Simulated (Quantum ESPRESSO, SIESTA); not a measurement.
## diamond Ge: electronic free energy of the static lattice less the lowest against volume, fitted and tested on a withheld row

System: diamond Ge, 2 Ge in the cell, space group Fd-3m.

Method: Kohn-Sham DFT, PBEsol, GBRV 1.5 ultrasoft pseudopotentials, plane waves (Quantum ESPRESSO 7.5). Settings shared by all rows: setting pp gbrv-pbesol-1.5, setting xc PBEsol, setting ecut 45, setting ecutrho 270, setting stress on, setting alpha 0.7, setting mix plain, setting width 0.01, setting sym 1, setting ε 1.00e-8, setting k (7, 7, 7), 7×7×7 k-mesh.

Each row is one run; the cell is scaled evenly and the fractional positions agree within 0.0002.

Computed values, one withheld (times on 2 MPI ranks of Arm Neoverse V2, shared host):

```csv
volume (Å³/atom),electronic free energy of the static lattice less the lowest (meV/atom),time
21.977,6.78,3.2 s
22.455,1.23,4.5 s
22.932,0.00,4.5 s
23.41,?,4.6 s
23.888,9.20,4.8 s
24.366,18.72,5.1 s
24.843,31.13,5.2 s
25.321,46.10,5.2 s
25.799,63.40,5.2 s
```

Q: Fit the rows given and predict the electronic free energy of the static lattice less the lowest at volume = 23.41 Å³/atom.

**Law.** Energy against volume follows the Birch–Murnaghan form, which is a polynomial in the Eulerian strain: third order, a cubic in t = (V/23.888)^(−2/3) − 1. In symbols, E = c0 + c1 t + c2 t² + c3 t³, with electronic free energy of the static lattice less the lowest in meV/atom.

**Fit.** Least squares on 8 rows gives c0 = 9.1825, c1 = -600.478, c2 = 9717.48 and c3 = 964.459.

| volume (Å³/atom) | t | computed | fit | computed − fit |
| --- | --- | --- | --- | --- |
| 21.977 | 0.05716 | 6.78 | 6.789 | -0.009 |
| 22.455 | 0.042104 | 1.23 | 1.199 | 0.031 |
| 22.932 | 0.027603 | 0.00 | 0.032 | -0.032 |
| 23.888 | 0 | 9.20 | 9.182 | 0.018 |
| 24.366 | -0.013121 | 18.72 | 18.733 | -0.013 |
| 24.843 | -0.025795 | 31.13 | 31.121 | 0.009 |
| 25.321 | -0.038094 | 46.10 | 46.105 | -0.005 |
| 25.799 | -0.050012 | 63.40 | 63.399 | 0.001 |

The slope vanishes at t = 0.03076, so the minimum lies at V = 23.888 × (1 + t)^(−3/2) = 22.83 Å³/atom. There B = V d²E/dV² = (4/9)(1 + t)² (d²E/dt²) / V = 65 GPa.

**Prediction.** At volume = 23.41 Å³/atom, t = 0.013567, so the law predicts 2.827 meV/atom. The computed value is 2.81 meV/atom, 0.017 below the prediction. The row lies between fitted rows, so this is an interpolation. The miss is about equal to the rms residual of the fit, 0.018.

[Logs are printed without paths, hosts, clocks, repeated set-up lines and the standing remarks that a program may print on its own settings, such as how far it seeks lower states.]

[Hosts, paths, dates, database ids (printed as entryN), source tags and the programs' standing remarks are cut or masked in the printed files.]
